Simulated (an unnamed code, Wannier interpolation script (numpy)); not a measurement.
# 1T CrF2 monolayer: intrinsic Hall effects, part 2 of 2

Wanted: a Wannier model of 1T CrF2 monolayer with spin–orbit coupling, checked against the run, and its Hall response.

unnamed code; PBE, plane waves, spinors with spin–orbit coupling; Wannier interpolation.

So far. Step 4 (Self-consistent run): The run ends ferromagnetic, in the typed pattern. Step 5 (Topological invariants): The lowest 28 bands and the next ones touch, or come too close for this mesh to tell, so no index of the whole zone is read.

### 7. Berry-phase sums

Level of this step: Wannier interpolation of PBE plane-wave DFT on spinors with spin-orbit coupling, norm-conserving fully relativistic potentials; rigid bands, intrinsic parts; majority spin along the axis (Wannier interpolation script (numpy)).

The Berry curvature peaks sharply where spin–orbit coupling splits states near the Fermi energy, so the sum is repeated on finer meshes, and a temperature smooths the occupation step.

A script picks the subspace from the projections, lowers the spread by a short descent, and takes spin and orbital operators from the orthonormalised projections. Pairs of states closer than 0.02 eV are damped in the spin and orbital sums (the key broadening serves the optics alone). Meshes are rounded to multiples of the Wannier mesh, and the results are averaged over the point group, which imposes its zeros and equalities. The tops of the windows are set anew from the energies on the Wannier mesh. The cell holds 15.3 Å along the normal, vacuum included. Logs give S/cm of that cell; tables and results give the sheet's conductance, and components with a current or field along the normal have no meaning. The axis is that of the majority spin, which the programs print as a positive magnetization.

berry.in

```
seed = w
model = projections
fermi_energy = -0.79856
temperature = 100
threads = 4
electrons = 20
moments = 0.000 -0.000 3.401  0.000 -0.000 0.327  0.000 -0.000 0.327
meshes = 55 55 1  120 120 1  180 180 1
reduce_mesh = true
outer_window = -26.44 10.82
frozen_window = -26.44 2.20
subspace_iterations = 15
spread_steps = 150
start = atomic
broadening = 0.05
plane = -0.5 -0.5 -0.0  1 0 0  0 1 0
plane_points = 61
node_window = 0.2
node_mesh = 14
tight_binding_limit = true
bands_file = bands.tsv
path = 0 0 0  0.5 0 0  0.33333333 0.33333333 0  0 0 0
check_window = 1.5
```

Command:

```
$ python berry.py berry.in
```

What it wrote:

```text
Wannier interpolation of Berry-phase quantities

 bands 58, functions 28, k-points 25 (5 5 1), neighbours 8
 states in the outer window: 41 to 49; frozen: 25 to 26
 subspace: Omega_I = 18.2897 A^2 after 15 iterations; least singular value of the projections 3.97e-01; spread descent 150 steps; share on the trial orbitals 0.9939
 total spread 20.5619 A^2
   n      centre (A)                     spread (A^2)
   1    0.0000    0.0000    7.6300     3.1409
   2    0.0000    0.0000    7.6300     3.1307
   3    0.0000    0.0000    7.6300     0.5983
   4    0.0000    0.0000    7.6300     0.8784
   5    0.0000    0.0000    7.6300     0.6049
   6    0.0000    0.0000    7.6300     0.8977
[...]
sums are averaged over 12 operations of the point group (6 with time reversal)
 Fermi level of the model for 20 electrons at 100 K: -0.7972 eV (+1 meV from the typed one)

 bands on the path within 1.5 eV of the Fermi level: miss against the run's own, r.m.s. 3.4 meV, largest 22 meV (308 levels)
 model ready after 4 s

 anomalous Hall conductivity at the Fermi level (S/cm)
   mesh            T = 0: yz          zx          xy    |  T: yz          zx          xy       seconds   points summed
   55   55    1          0.0         0.0         9.3  |         0.0         0.0         9.4       1.3      3025
  120  120    1          0.0         0.0         9.3  |         0.0         0.0         9.4       0.7      1525
  180  180    1          0.0         0.0         9.4  |         0.0         0.0         9.4       1.2      3175
 mesh 55 55 1: spin Hall z:xy x:yz y:zx      -5.2      -0.2      -0.4; orbital     170.4     -47.1    -107.9; Nernst   0.000   0.000  -0.013
 mesh 120 120 1: spin Hall z:xy x:yz y:zx      -5.2      -0.2      -0.4; orbital     170.0     -47.1    -107.8; Nernst   0.000   0.000  -0.013
 mesh 180 180 1: spin Hall z:xy x:yz y:zx      -5.2      -0.2      -0.4; orbital     170.1     -47.1    -107.9; Nernst   0.000   0.000  -0.013
 without the off-diagonal position elements, mesh 120 120 1, at T:         0.0         0.0         9.9
 largest part removed by the averaging on the shifted mesh 55 55 1 (noise of model and mesh): ahc 0, shc 0, ohc 1

 at the Fermi level, T = 100 K: states below 20.000, density of states 1.655 /eV a cell
 anomalous Nernst conductivity yz zx xy (A/(m K)):     0.000     0.000    -0.013
 plasma energies xx yy zz (eV):    1.056    1.056    0.000
 spin moment of the model (muB):    0.000    0.000    3.955
 orbital moment about the atoms (muB):   0.0000   0.0000  -0.0428
 spin Hall conductivity ((hbar/e) S/cm); rows current, columns field
   x        -1.2        0.0        0.0
             0.0        1.2       -0.2
             0.0        0.4        0.0
   y         0.0        1.2        0.2
             1.2        0.0        0.0
            -0.4        0.0        0.0
   z         0.0       -5.2        0.0
             5.2        0.0        0.0
             0.0        0.0        0.0
 orbital (atom-centred) Hall conductivity ((hbar/e) S/cm); rows current, columns field
   x       -47.5        0.0        0.0
             0.0       47.5      -47.1
             0.0      107.9        0.0
   y         0.0       47.5       47.1
            47.5        0.0        0.0
          -107.9        0.0        0.0
   z         0.0      170.1        0.0
          -170.1        0.0        0.0
             0.0        0.0        0.0
[...]
curvature map on 61 x 61 points: largest |Omega| x y z (A^2)        0.0        0.0        0.6

 touching points of neighbouring bands within 0.2 eV: 0 found (0 s; the search isn't exhaustive)
    k (fractional)              lower band  E-EF (eV)  Chern number

 done after 9 s
```

The job ended after 9.7 s (4 threads of Arm Neoverse V2, shared host; peak memory 0.15 GiB).

The model follows the run's bands within 1.5 eV of the Fermi energy to 3.4 meV r.m.s. and 22 meV at worst, inside the 50 and 400 meV that were set as limits.

Wannier model against the run's bands. The electronic bands at the labelled points (eV, zero at the Fermi level of the self-consistent run; # counts the bands kept):

```csv
point,#4,#5,#6,#7,#8,#9,#10,#11
Γ,-1.77,-1.76,-1.24,0.43,0.46,1.46,1.67,2.27
0.53 of the way,-1.64,-1.54,-1.41,-0.21,0.30,2.12,2.35,2.58
M,-1.65,-1.57,-1.46,-0.45,0.24,2.11,2.30,2.73
0.47 of the way,-1.68,-1.49,-1.45,-0.40,0.07,2.22,2.31,2.66
K,-1.73,-1.44,-1.42,-0.24,-0.23,2.23,2.46,2.50
0.47 of the way,-1.55,-1.53,-1.47,-0.22,0.13,2.23,2.31,2.59
Γ,-1.77,-1.76,-1.24,0.43,0.46,1.46,1.67,2.27
```

The same for DFT:

| point | #4 | #5 | #6 | #7 | #8 | #9 | #10 | #11 |
| --- | --- | --- | --- | --- | --- | --- | --- | --- |
| Γ | -1.77 | -1.76 | -1.24 | 0.43 | 0.46 | 1.46 | 1.67 | 2.27 |
| M | -1.65 | -1.57 | -1.46 | -0.45 | 0.25 | 2.11 | 2.31 | 2.73 |
| K | -1.73 | -1.44 | -1.41 | -0.23 | -0.22 | 2.23 | 2.46 | 2.50 |
| Γ | -1.77 | -1.76 | -1.24 | 0.43 | 0.46 | 1.46 | 1.67 | 2.27 |

On the meshes from coarse to fine the Hall conductance at 100 K reads 0.037, 0.037 and 0.037 e²/h. The value is small.

On the meshes from coarse to fine the spin Hall component z:xy at 100 K reads -0.020, -0.020 and -0.020 (hbar/e) e²/h. The value is small.

T = 100 K, mesh [180, 180, 1]. Table of anomalous Hall conductivity, xy by shift of the Fermi energy, zero at the neutral filling:

shift of the Fermi energy (eV), anomalous Hall conductivity, xy (e²/h) and a bar from the least value:
```
    -1.50      0.199 ###########################
    -1.35      0.003 #############
    -1.20      0.000 #############
    -1.05      0.000 #############
    -0.95      0.000 #############
    -0.80      0.000 #############
    -0.65      0.000 #############
    -0.50      0.000 #############
    -0.35     -0.004 #############
    -0.20     -0.184 
    -0.05      0.026 ###############
     0.00      0.037 ################
     0.05      0.047 ################
     0.20      0.088 ###################
     0.35      0.239 ##############################
     0.50      0.001 #############
     0.65      0.000 #############
     0.80      0.000 #############
     0.95      0.000 #############
     1.05      0.000 #############
     1.20      0.000 #############
     1.35      0.000 #############
     1.50      0.000 #############
```

T = 100 K, mesh [180, 180, 1]. Table of anomalous Nernst conductivity, xy by shift of the Fermi energy, zero at the neutral filling:

```
shift of the Fermi energy (eV)  anomalous Nernst conductivity, xy (nA/K)
                         -1.50                                     0.223
                         -1.35                                     0.006
                         -1.20                                         0
                         -1.05                                         0
                         -0.95                                         0
                         -0.80                                         0
                         -0.65                                         0
                         -0.50                                         0
                         -0.35                                     0.021
                         -0.20                                    -0.891
                         -0.05                                    -0.024
                          0.00                                     -0.02
                          0.05                                    -0.018
                          0.20                                     -0.04
                          0.35                                    -0.238
                          0.50                                     0.018
                          0.65                                         0
                          0.80                                         0
                          0.95                                         0
                          1.05                                         0
                          1.20                                         0
                          1.35                                         0
                          1.50                                         0
```

Bands and moments of 0 K. The anomalous Nernst conductivity, xy by T:

```csv
T (K),"anomalous Nernst conductivity, xy (nA/K)"
50,-0.009
100,-0.02
150,-0.029
200,-0.041
300,-0.07
400,-0.119
500,-0.182
```

T = 100 K, mesh [180, 180, 1]. Table of spin Hall conductivity, z:xy by shift of the Fermi energy, zero at the neutral filling:

```
shift of the Fermi energy (eV)  spin Hall conductivity, z:xy ((hbar/e) e²/h)
                         -1.50                                         -0.07
                         -1.35                                        -0.002
                         -1.20                                        -0.001
                         -1.05                                        -0.001
                         -0.95                                        -0.001
                         -0.80                                        -0.001
                         -0.65                                        -0.001
                         -0.50                                        -0.001
                         -0.35                                         0.001
                         -0.20                                         0.074
                         -0.05                                        -0.015
                          0.00                                         -0.02
                          0.05                                        -0.025
                          0.20                                        -0.045
                          0.35                                        -0.115
                          0.50                                        -0.001
                          0.65                                             0
                          0.80                                             0
                          0.95                                             0
                          1.05                                             0
                          1.20                                             0
                          1.35                                             0
                          1.50                                             0
```

Sign(Ω) log10(1 + |Ω|/Å²), Ω along z of the filled states over k along [1.0, 0.0, 0.0] and k along [0.0, 1.0, 0.0].

Ten even steps from '0' (-0.169) to '9' (0.018), each cell a mean:
```
999999988999999999999999999999
999998877788899999999999999999
999988876667888999999999999999
998888775446778888999999999999
988887765323567788889999999999
977777664201135667777899999999
976555443479875444555689999999
987643206999999861124678999999
988765209999999999503578899999
998876527999999999942577889999
999887653899999999995467889999
999988764599999999998356788999
999988775249999999999725678899
999998875305999999999902567889
999999876421168999999602346789
999999986555444578974344555679
999999998777766531102466777779
999999999988887765323567788889
999999999999888877644577888899
999999999999999888766678889999
999999999999999998887778899999
999999999999999999999889999999
```
Columns: k along [1.0, 0.0, 0.0] from -0.5 to 0.5; rows upwards: k along [0.0, 1.0, 0.0] from -0.5 to 0.5.

### 8. The same on the program's own minimised functions

The Hall conductivity doesn't hang on the choice of functions if both span the same states, so a second set is a check.

berry.in

```
seed = w
model = tb_file
fermi_energy = -0.79856
temperature = 100
threads = 4
electrons = 20
moments = 0.000 -0.000 3.401  0.000 -0.000 0.327  0.000 -0.000 0.327
meshes = 55 55 1  120 120 1
all_quantities = false
reduce_mesh = true
bands_file = bands.tsv
path = 0 0 0  0.5 0 0  0.33333333 0.33333333 0  0 0 0
check_window = 1.5
```

Command:

```
$ python berry.py berry.in
```

What it wrote:

```text
Wannier interpolation of Berry-phase quantities

 model read from w_tb: 28 functions, 43 lattice vectors, mesh 5 5 1
 total spread 19.7177 A^2
   n      centre (A)                     spread (A^2)
   1    0.0000    0.0000    7.6300     3.1320
   2    0.0000    0.0000    7.6300     2.9093
   3    0.0000    0.0000    7.6300     0.5986
   4    0.0000    0.0000    7.6300     0.7935
   5    0.0000    0.0000    7.6300     0.6048
   6    0.0000    0.0000    7.6300     0.8057
[...]
sums are averaged over 12 operations of the point group (6 with time reversal)
 Fermi level of the model for 20 electrons at 100 K: -0.7976 eV (+1 meV from the typed one)

 bands on the path within 1.5 eV of the Fermi level: miss against the run's own, r.m.s. 3.1 meV, largest 18 meV (308 levels)
 model ready after 0 s

 anomalous Hall conductivity at the Fermi level (S/cm)
   mesh            T = 0: yz          zx          xy    |  T: yz          zx          xy       seconds   points summed
   55   55    1          0.0         0.0         9.1  |         0.0         0.0         9.2       0.5      3025
  120  120    1          0.0         0.0         9.2  |         0.0         0.0         9.2       0.3      1525
 largest part removed by the averaging on the shifted mesh 55 55 1 (noise of model and mesh): ahc 0

 at the Fermi level, T = 100 K: states below 20.000, density of states 1.640 /eV a cell
 anomalous Nernst conductivity yz zx xy (A/(m K)):     0.000     0.000    -0.013

[...]
done after 1 s
```

It took 1.4 s on 4 threads; peak memory 0.1 GiB; 3.6 s of CPU time.

Numbers from this step:

```
miss along the path near the Fermi energy, r.m.s. : 0.003080 eV
total spread                                      : 19.72 Å²
```

On the same mesh the Hall value goes from 0.0370 to 0.0364 e²/h; both are small. The Nernst value goes from -0.019 to -0.019 nA/K.

### 9. Summary of results

```
state                                                     : ferromagnetic
anomalous Hall conductivity at 100 K, σ_xy                : 0.037 e²/h
anomalous Nernst conductivity at 100 K, α_xy              : -0.019 nA/K
spin Hall conductivity z:xy (spin:current,field) at 100 K : -0.02 (hbar/e) e²/h
Wannier functions                                         : 28, miss along the path 3.4 meV r.m.s. near the Fermi energy
```

**Reading.** At 100 K the intrinsic Hall conductivity of the sheet is 0.037 e²/h. The spin Hall conductivity z:xy is -0.02 (hbar/e) e²/h. A shift of the Fermi energy by ±0.1 eV moves the largest component between 0.01 and 0.058 e²/h, so doping, disorder or another functional can change it much. The curvature on the map reaches about 0.62 Å². In the results only the spin Hall component with the spin along the moments is given; where spin–orbit splittings are small, it also hangs on the damping of close pairs (0.02 eV here). Only the intrinsic part is computed; wherever there are carriers, scattering adds side-jump and skew parts of either sign. The typed magnetic state was kept; it was not shown to be the lowest, and a real sample may order otherwise. Without a Hubbard U, semilocal functionals describe the d shells of such compounds poorly.

[Logs and program files are shortened in this print: banners, set-up blocks, solver, clock and traceback lines can be left out without a mark of their own.]

[Logs are printed without paths, hosts, clocks, repeated set-up lines and the standing remarks that a program may print on its own settings, such as how far it seeks lower states.]

[Hosts, paths, dates, database ids (printed as entryN), source tags and the programs' standing remarks are cut or masked in the printed files.]

[Where a cell is said to come from a database of computed structures, the database is the Materials Project.]

[Lattice constants of own cells that a recipe calls measured were typed without a cited source.]
